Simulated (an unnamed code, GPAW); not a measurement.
## Work function of Ta2NOS MXene under honeycomb BP, AB at several levels

Aim: the work function of both faces of Ta2NOS MXene under honeycomb BP, AB, and its spread over functionals and bases.

Calculated with GPAW 26.7.0 and the unnamed code; unnamed-code plane waves; layer without images along its normal, relaxation of atoms and in-plane cell, with D3(BJ) dispersion; PAW set soft_1, in the first sound run; inputs show where later runs differ.

Most raw output is cut from this account.

## 1. The starting structure

The cell holds 7 atoms: 1 S, 2 Ta, 1 N, 1 O, 1 P and 1 B. Its edges and angles: a = 3.182 Å, b = 3.182 Å, c = 24.583 Å, α = 90.0°, β = 90.0°, γ = 120.0°. Regions: layer 1: Ta2NOS MXene, 5 atoms (1 S, 2 Ta, 1 N and 1 O); layer 2: honeycomb BP, 2 atoms (1 P and 1 B). Vacuum lies along c.

Coordinates:

```cif
data_structure
_symmetry_space_group_name_H-M 'P 1'
_symmetry_Int_Tables_number 1
_cell_length_a 3.1823
_cell_length_b 3.1823
_cell_length_c 24.5829
_cell_angle_alpha 90.000
_cell_angle_beta 90.000
_cell_angle_gamma 120.000
_cell_volume 215.60
loop_
_atom_site_label
_atom_site_type_symbol
_atom_site_fract_x
_atom_site_fract_y
_atom_site_fract_z
_atom_site_occupancy
S1 S 0.33333 0.66667 0.32543 1
Ta2 Ta 0.66667 0.33333 0.39976 1
N3 N 0.00000 0.00000 0.45040 1
Ta4 Ta 0.33333 0.66667 0.50103 1
O5 O 0.66667 0.33333 0.55050 1
P6 P 0.00000 0.00000 0.67457 1
B7 B 0.66667 0.33333 0.67457 1
```

## 2. Relaxation

Forces are removed first; all later runs use this geometry.

Input file input.yaml:

```yaml
crystal:
  lattice:
    - [3.18229, 0.0, 0.0]
    - [-1.591145, 2.7559439822, 0.0]
    - [0.0, 0.0, 24.5829259374]
  atoms:
    - { symbol: S, position: [0.3333333333, 0.6666666667, 0.3254291218] }
    - { symbol: Ta, position: [0.6666666667, 0.3333333333, 0.3997639806], spin: 1.0 }
    - { symbol: "N", position: [0.0, 0.0, 0.450397222] }
    - { symbol: Ta, position: [0.3333333333, 0.6666666667, 0.5010304634], spin: 1.0 }
    - { symbol: O, position: [0.6666666667, 0.3333333333, 0.5505010255] }
    - { symbol: P, position: [0.0, 0.0, 0.6745708782] }
    - { symbol: B, position: [0.6666666667, 0.3333333333, 0.6745708782] }
  periodic: [true, true, false]
magnetization:
  spin_polarized: true
kpoints:
  mp_grid: { grid: [12, 12, 1] }
hamiltonian:
  xc: pbe
  dispersion: d3bj
  pseudopotentials: { kind: paw, paw: { folder: soft_1 } }
scf:
  occupations: { method: fermi_dirac, width: 0.05 }
relax:
  f_tol: 0.01
  max_steps: 90
  cell: {}
```

Launch:

```
dft run input.yaml --threads 4 --pin off --max-ram 8192MiB --backend cpu --events-out ev --progress --plain --runs-dir out
```

Run time: 3.2 min. Hardware: 4 threads of AMD EPYC 7R13 (Zen 3), shared host; peak memory 1 GiB; 11 min of CPU time.

The steps of the relaxation:

| step | energy less that of the first step (eV) | largest force component (eV/Å) | volume (Å³) |
| --- | --- | --- | --- |
| 1 | 0.0000 | 2.6299 | 359.28 |
| 2 | -0.5856 | 0.7841 | 357.85 |
| 3 | -0.6311 | 0.9197 | 363.12 |
| 4 | -0.6625 | 0.1331 | 361.42 |
| 5 | -0.6628 | 0.0863 | 361.82 |
| 6 | -0.6634 | 0.0512 | 362.08 |
| 7 | -0.6635 | 0.0179 | 362.22 |
| 8 | -0.6635 | 0.0021 | 362.16 |
| 9* | -0.6643 | 0.0021 | 362.16 |

Relaxation steps marked * repeat the geometry before them on a plane-wave basis chosen anew for their cell, so energy and pressure can jump there.

The run keeps the 6 symmetry operations that it works with, so distortions that break them were not tested.

| cell as run | before | after | change |
| --- | --- | --- | --- |
| a (Å) | 3.182 | 3.195 | +0.4 % |
| b (Å) | 3.182 | 3.195 | +0.4 % |

The atoms that moved most (Å, along periodic axes as changes of fractional coordinates times the final cell, across vacuum about the mean position):

| atom | dx | dy | dz | length |
| --- | --- | --- | --- | --- |
| S1 | 0.000 | 0.000 | 0.291 | 0.291 |
| O5 | 0.000 | 0.000 | -0.232 | 0.232 |
| Ta2 | 0.000 | 0.000 | 0.084 | 0.084 |
| B7 | 0.000 | 0.000 | -0.080 | 0.080 |
| P6 | 0.000 | 0.000 | -0.079 | 0.079 |
| N3 | 0.000 | 0.000 | 0.076 | 0.076 |
| Ta4 | 0.000 | 0.000 | -0.060 | 0.060 |

This step gave:

```
free energy         : -22638.1355 eV
smearing term TS    : 0.01062 eV
symmetry operations : 6
```

The relaxation lowered the energy of the cell by 0.664 eV.

## 3. The slab's potential

With the geometry fixed, the planar mean of the potential gives the vacuum level on each side.

This step: GPAW, PAW setups; slab in vacuum (GPAW 26.7.0).

The cell differs from the one that the last finished run ended in (c 40.966 → 24.213 Å).

Input file run.py:

```python
import json
import numpy as np
from ase import Atoms
from gpaw import GPAW, PW

slab = Atoms(
    ['S', 'Ta', 'N', 'Ta', 'O', 'P', 'B'],
    positions=[
        [0.00000, 1.84464, 8.00000],
        [1.59750, 0.92232, 9.61999],
        [-0.00000, 0.00000, 10.85688],
        [0.00000, 1.84464, 11.96541],
        [1.59750, 0.92232, 13.00978],
        [-0.00000, 0.00000, 16.21324],
        [1.59750, 0.92232, 16.21177]],
    cell=[[3.19501, 0.0, 0.0], [-1.5975, 2.76696, -0.0], [0.0, -0.0, 24.2132]],
    pbc=[True, True, False],
    magmoms=[0.0, 1.0, 0.0, 1.0, 0.0, 0.0, 0.0])

slab.calc = GPAW(mode=PW(500), xc='PBE', kpts={'size': (12, 12, 1), 'gamma': True},
                 occupations={'name': 'fermi-dirac', 'width': 0.05}, nbands='200%',
                 convergence={'density': 1e-05}, maxiter=200,
                 poissonsolver={'dipolelayer': 'xy'},
                 symmetry={'tolerance': 1e-3}, txt='slab.txt')
result = {}
energy = slab.get_potential_energy()
fermi = slab.calc.get_fermi_level()
v = slab.calc.get_electrostatic_potential().mean((0, 1)) - fermi
n = slab.calc.get_pseudo_density().mean((0, 1))
L = slab.cell[2, 2]
z = np.arange(len(v)) * L / len(v)
low, high = slab.positions[:, 2].min(), slab.positions[:, 2].max()
below, above = np.interp([low - 5.8, high + 5.8], z, v)
slopes = [np.interp(x, z, np.gradient(v, z)) for x in (low - 5.8, high + 5.8)]
eps = np.array([[slab.calc.get_eigenvalues(k, s) for k in range(len(slab.calc.get_ibz_k_points()))]
                for s in range(slab.calc.get_number_of_spins())]) - fermi
top, bottom = eps[eps < 0].max(), eps[eps > 0].min()
dipole = slab.get_dipole_moment()[2]
print(f'energy {energy:.4f} eV, Fermi level {fermi:.4f} eV, dipole {dipole:.5f} e A')
print(f'potential 5.8 A off the faces, from the Fermi level: lower {below:.4f} eV, upper {above:.4f} eV')
print(f'slope of the potential there: lower {slopes[0]:.5f}, upper {slopes[1]:.5f} eV/A')
print(f'nearest levels on the mesh: {top:.4f} and {bottom:.4f} eV')
print('magnetic moment', round(slab.get_magnetic_moment(), 3))
result.update(energy=energy, fermi=fermi, dipole=dipole, below=below, above=above, slopes=slopes, edges=[top, bottom],
              z=z.tolist(), v=v.tolist(), n=n.tolist(), positions=slab.positions.tolist(),
              forces=slab.get_forces(apply_constraint=False).tolist(), moments=slab.get_magnetic_moments().tolist())
json.dump(result, open('result.json', 'w'))
```

Launch:

```
OMP_NUM_THREADS=1 OPENBLAS_NUM_THREADS=1 python run.py
```

This step gave:

| Item | Value |
| --- | --- |
| dipole along the normal | 0.002443 e·Å |
| levels nearest the Fermi level on the mesh | -0.03604, 0.07549 eV from the Fermi level |
| upper work function | 5.007 eV |
| lower work function | 5.053 eV |
| sum of the site moments | 0 μB |

Electrostatic potential energy of an electron (without an applied field's), less the Fermi level, planar mean against z:

| z (Å) | electrostatic potential energy of an electron (without an applied field's), less the Fermi level, planar mean (eV) |
| --- | --- |
| 0.0 | 5.03 |
| 0.5 | 5.05 |
| 1.0 | 5.05 |
| 1.5 | 5.05 |
| 2.0 | 5.05 |
| 2.5 | 5.05 |
| 3.0 | 5.05 |
| 3.5 | 5.05 |
| 4.0 | 5.05 |
| 4.5 | 5.05 |
| 5.0 | 5.05 |
| 5.5 | 5.03 |
| 6.0 | 4.96 |
| 6.5 | 4.62 |
| 7.0 | 2.93 |
| 7.5 | -4.69 |
| 8.0 | -18.8 |
| 8.5 | -7.99 |
| 9.0 | -10.1 |
| 9.5 | -22.9 |
| 10.0 | -17.1 |
| 10.5 | -9.90 |
| 11.0 | -14.2 |
| 11.5 | -15.9 |
| 12.0 | -24.4 |
| 12.5 | -14.2 |
| 13.0 | -12.3 |
| 13.5 | 0.425 |
| 14.0 | 4.15 |
| 14.5 | 4.39 |
| 15.0 | 2.99 |
| 15.5 | -3.18 |
| 16.0 | -21.3 |
| 16.5 | -18.1 |
| 17.0 | -1.68 |
| 17.5 | 3.44 |
| 18.0 | 4.66 |
| 18.5 | 4.93 |
| 19.0 | 4.99 |
| 19.5 | 5.00 |
| 20.0 | 5.01 |
| 20.5 | 5.01 |
| 21.0 | 5.01 |
| 21.5 | 5.01 |
| 22.0 | 5.01 |
| 22.5 | 5.01 |
| 23.0 | 5.01 |
| 23.5 | 5.01 |
| 24.0 | 5.02 |

The pseudo valence density, planar mean by z:

| z (Å) | pseudo valence density, planar mean (e/Å³) |
| --- | --- |
| 4.5 | 4.6e-5 |
| 5.0 | 2.1e-4 |
| 5.5 | 0.00102 |
| 6.0 | 0.00480 |
| 6.5 | 0.0253 |
| 7.0 | 0.117 |
| 7.5 | 0.354 |
| 8.0 | 0.408 |
| 8.5 | 0.496 |
| 9.0 | 0.555 |
| 9.5 | 1.24 |
| 10.0 | 0.877 |
| 10.5 | 0.665 |
| 11.0 | 0.764 |
| 11.5 | 0.827 |
| 12.0 | 1.33 |
| 12.5 | 0.818 |
| 13.0 | 0.886 |
| 13.5 | 0.350 |
| 14.0 | 0.0601 |
| 14.5 | 0.0303 |
| 15.0 | 0.0954 |
| 15.5 | 0.307 |
| 16.0 | 0.513 |
| 16.5 | 0.508 |
| 17.0 | 0.265 |
| 17.5 | 0.0766 |
| 18.0 | 0.0176 |
| 18.5 | 0.00403 |
| 19.0 | 8.6e-4 |
| 19.5 | 1.9e-4 |
| 20.0 | 4.1e-5 |

Force by atom:

| atom | x (eV/Å) | y (eV/Å) | z (eV/Å) | size |
| --- | --- | --- | --- | --- |
| S1 | 0.000 | 0.000 | -0.184 | 0.184 |
| Ta2 | 0.000 | 0.000 | -0.092 | 0.092 |
| N3 | 0.000 | 0.000 | -0.068 | 0.068 |
| Ta4 | 0.000 | 0.000 | 0.048 | 0.048 |
| O5 | 0.000 | 0.000 | 0.026 | 0.026 |
| P6 | 0.000 | 0.000 | 0.108 | 0.108 |
| B7 | 0.000 | 0.000 | 0.051 | 0.051 |

The potential is flat to 4.3e-4 eV/Å where it is read, so the vacuum is wide enough. The geometry is the other program's minimum (found with a dispersion term); here the largest force on a free atom is 0.18 eV/Å.

## 4. Self-consistent run: xc = "RPBE"

The same geometry under RPBE, to see how far the functional moves the levels against the vacuum.

Changes to run.py since step 3:

```diff
@@ -19,3 +19,3 @@
 
-slab.calc = GPAW(mode=PW(500), xc='PBE', kpts={'size': (12, 12, 1), 'gamma': True},
+slab.calc = GPAW(mode=PW(500), xc='RPBE', kpts={'size': (12, 12, 1), 'gamma': True},
                  occupations={'name': 'fermi-dirac', 'width': 0.05}, nbands='200%',
```

Numbers from this step:

```yaml
dipole_along_the_normal: 0.002863 e·Å
levels_nearest_the_fermi_level_on_the_mesh: -0.03486, 0.07470 eV from the Fermi level
upper_work_function: 4.898 eV
lower_work_function: 4.953 eV
```

The electrostatic potential energy of an electron (without an applied field's), less the Fermi level, planar mean oscillates, so the rows of the table below give means over windows of 1 Å about each position, cut where the curve ends. Its maxima inside the range that stand out by 2 % of the span (Å: eV): 8.7: -6.51, 10.5: -9.68, 11.2: -12.2, 12.7: -12.2, 14.3: 4.27. Its minima: 8.0: -19.0, 9.6: -23.9, 10.8: -15.4, 12.0: -24.5, 12.9: -12.9, 16.2: -26.5.

Electrostatic potential energy of an electron (without an applied field's), less the Fermi level, planar mean against z; means over each step:

z (Å), electrostatic potential energy of an electron (without an applied field's), less the Fermi level, planar mean (eV) and a bar from the least value:
```
        0        4.9 ##############################
        1        5.0 ##############################
        2        5.0 ##############################
        3        5.0 ##############################
        4        5.0 ##############################
        5        4.9 ##############################
        6        4.8 ##############################
        7        1.9 ##########################
        8      -13.4 #########
        9      -12.3 ##########
       10      -17.0 ####
       11      -13.4 #########
       12      -20.8 
       13       -9.4 #############
       14        3.4 ############################
       15        2.1 ###########################
       16      -17.6 ####
       17       -3.7 ####################
       18        4.4 #############################
       19        4.9 ##############################
       20        4.9 ##############################
       21        4.9 ##############################
       22        4.9 ##############################
       23        4.9 ##############################
       24        4.9 ##############################
```

Pseudo valence density, planar mean against z:

z (Å), pseudo valence density, planar mean (e/Å³) and a bar:
```
      4.5       0.00 
      5.0       0.00 
      5.5       0.00 
      6.0       0.00 
      6.5       0.02 #
      7.0       0.12 ###
      7.5       0.35 ########
      8.0       0.41 #########
      8.5       0.50 ###########
      9.0       0.55 ############
      9.5       1.24 ############################
     10.0       0.88 ####################
     10.5       0.66 ###############
     11.0       0.76 #################
     11.5       0.83 ###################
     12.0       1.33 ##############################
     12.5       0.82 ##################
     13.0       0.89 ####################
     13.5       0.35 ########
     14.0       0.06 #
     14.5       0.03 #
     15.0       0.10 ##
     15.5       0.31 #######
     16.0       0.51 ############
     16.5       0.51 ###########
     17.0       0.27 ######
     17.5       0.08 ##
     18.0       0.02 
     18.5       0.00 
     19.0       0.00 
     19.5       0.00 
     20.0       0.00
```

Force by atom:

| atom | x (eV/Å) | y (eV/Å) | z (eV/Å) | size |
| --- | --- | --- | --- | --- |
| S1 | 0.000 | 0.000 | -0.402 | 0.402 |
| Ta2 | 0.000 | 0.000 | -0.174 | 0.174 |
| N3 | 0.000 | 0.000 | -0.095 | 0.095 |
| Ta4 | 0.000 | 0.000 | 0.023 | 0.023 |
| O5 | 0.000 | 0.000 | 0.256 | 0.256 |
| P6 | 0.000 | 0.000 | 0.173 | 0.173 |
| B7 | 0.000 | 0.000 | 0.083 | 0.083 |

The upper face's work function is 4.898 eV, against 5.007 eV in the first plane-wave PBE run at this geometry.

## 5. Self-consistent run: xc = "LDA"

The same geometry under LDA, to see how far the functional moves the levels against the vacuum.

Changes to run.py since step 4:

```diff
@@ -19,3 +19,3 @@
 
-slab.calc = GPAW(mode=PW(500), xc='RPBE', kpts={'size': (12, 12, 1), 'gamma': True},
+slab.calc = GPAW(mode=PW(500), xc='LDA', kpts={'size': (12, 12, 1), 'gamma': True},
                  occupations={'name': 'fermi-dirac', 'width': 0.05}, nbands='200%',
```

This step gave:

```yaml
dipole_along_the_normal: 0.002822 e·Å
levels_nearest_the_fermi_level_on_the_mesh: -0.04111, 0.07919 eV from the Fermi level
upper_work_function: 5.262 eV
lower_work_function: 5.316 eV
```

Table of electrostatic potential energy of an electron (without an applied field's), less the Fermi level, planar mean by z:

| z (Å) | electrostatic potential energy of an electron (without an applied field's), less the Fermi level, planar mean (eV) |
| --- | --- |
| 0.0 | 5.29 |
| 0.5 | 5.32 |
| 1.0 | 5.32 |
| 1.5 | 5.32 |
| 2.0 | 5.32 |
| 2.5 | 5.32 |
| 3.0 | 5.32 |
| 3.5 | 5.32 |
| 4.0 | 5.31 |
| 4.5 | 5.31 |
| 5.0 | 5.31 |
| 5.5 | 5.30 |
| 6.0 | 5.23 |
| 6.5 | 4.88 |
| 7.0 | 3.16 |
| 7.5 | -4.48 |
| 8.0 | -18.5 |
| 8.5 | -7.70 |
| 9.0 | -9.74 |
| 9.5 | -22.5 |
| 10.0 | -16.7 |
| 10.5 | -9.53 |
| 11.0 | -13.8 |
| 11.5 | -15.5 |
| 12.0 | -23.9 |
| 12.5 | -13.8 |
| 13.0 | -11.9 |
| 13.5 | 0.831 |
| 14.0 | 4.58 |
| 14.5 | 4.80 |
| 15.0 | 3.30 |
| 15.5 | -2.95 |
| 16.0 | -21.0 |
| 16.5 | -17.8 |
| 17.0 | -1.48 |
| 17.5 | 3.66 |
| 18.0 | 4.91 |
| 18.5 | 5.18 |
| 19.0 | 5.24 |
| 19.5 | 5.26 |
| 20.0 | 5.26 |
| 20.5 | 5.26 |
| 21.0 | 5.26 |
| 21.5 | 5.26 |
| 22.0 | 5.26 |
| 22.5 | 5.26 |
| 23.0 | 5.26 |
| 23.5 | 5.26 |
| 24.0 | 5.27 |

The upper face's work function is 5.262 eV, against 5.007 eV in the first plane-wave PBE run at this geometry.

## 6. OptPBE vdW: xc = "optPBE-vdW"

The same geometry under optPBE-vdW, to see how far the functional moves the levels against the vacuum (the van der Waals functionals take revPBE setups).

Changes to run.py since step 5:

```diff
@@ -19,3 +19,3 @@
 
-slab.calc = GPAW(mode=PW(500), xc='LDA', kpts={'size': (12, 12, 1), 'gamma': True},
+slab.calc = GPAW(mode=PW(500), xc='optPBE-vdW', kpts={'size': (12, 12, 1), 'gamma': True},
                  occupations={'name': 'fermi-dirac', 'width': 0.05}, nbands='200%',
```

This step gave:

- dipole along the normal: 0.004919 e·Å
- levels nearest the Fermi level on the mesh: -0.03921, 0.07820 eV from the Fermi level
- upper work function: 5.200 eV
- lower work function: 5.297 eV

The electrostatic potential energy of an electron (without an applied field's), less the Fermi level, planar mean oscillates, so the rows of the table below give means over windows of 1 Å about each position, cut where the curve ends. Its maxima inside the range that stand out by 2 % of the span (Å: eV): 8.7: -6.40, 10.5: -9.56, 11.2: -12.1, 12.7: -12.0, 14.3: 4.62. Its minima: 8.0: -18.9, 9.6: -23.8, 10.8: -15.3, 12.0: -24.4, 12.9: -12.7, 16.2: -26.2.

Table of electrostatic potential energy of an electron (without an applied field's), less the Fermi level, planar mean by z; means over each step:

| z (Å) | electrostatic potential energy of an electron (without an applied field's), less the Fermi level, planar mean (eV) |
| --- | --- |
| 0 | 5.28 |
| 1 | 5.30 |
| 2 | 5.30 |
| 3 | 5.30 |
| 4 | 5.30 |
| 5 | 5.29 |
| 6 | 5.14 |
| 7 | 2.10 |
| 8 | -13.2 |
| 9 | -12.1 |
| 10 | -16.9 |
| 11 | -13.2 |
| 12 | -20.6 |
| 13 | -9.14 |
| 14 | 3.77 |
| 15 | 2.33 |
| 16 | -17.4 |
| 17 | -3.57 |
| 18 | 4.65 |
| 19 | 5.17 |
| 20 | 5.20 |
| 21 | 5.20 |
| 22 | 5.20 |
| 23 | 5.20 |
| 24 | 5.21 |

The upper face's work function is 5.200 eV, against 5.007 eV in the first plane-wave PBE run at this geometry.

## 7. Real-space grid: mode = "fd"

A real-space grid is a second complete basis, so it checks the plane-wave result.

Changes to run.py since step 6:

```diff
@@ -3,3 +3,3 @@
 from ase import Atoms
-from gpaw import GPAW, PW
+from gpaw import GPAW
 
@@ -19,3 +19,3 @@
 
-slab.calc = GPAW(mode=PW(500), xc='optPBE-vdW', kpts={'size': (12, 12, 1), 'gamma': True},
+slab.calc = GPAW(mode='fd', h=0.18, xc='PBE', kpts={'size': (12, 12, 1), 'gamma': True},
                  occupations={'name': 'fermi-dirac', 'width': 0.05}, nbands='200%',
```

This step gave:

```yaml
dipole_along_the_normal: 0.002190 e·Å
levels_nearest_the_fermi_level_on_the_mesh: -0.03546, 0.07281 eV from the Fermi level
upper_work_function: 5.008 eV
lower_work_function: 5.053 eV
```

The upper face's work function is 5.008 eV, against 5.007 eV in the first plane-wave PBE run at this geometry.

(Continued in part 2 of 2.)

[Logs are printed without paths, hosts, clocks, repeated set-up lines and the standing remarks that a program may print on its own settings, such as how far it seeks lower states.]

[Hosts, paths, dates, database ids (printed as entryN), source tags and the programs' standing remarks are cut or masked in the printed files.]
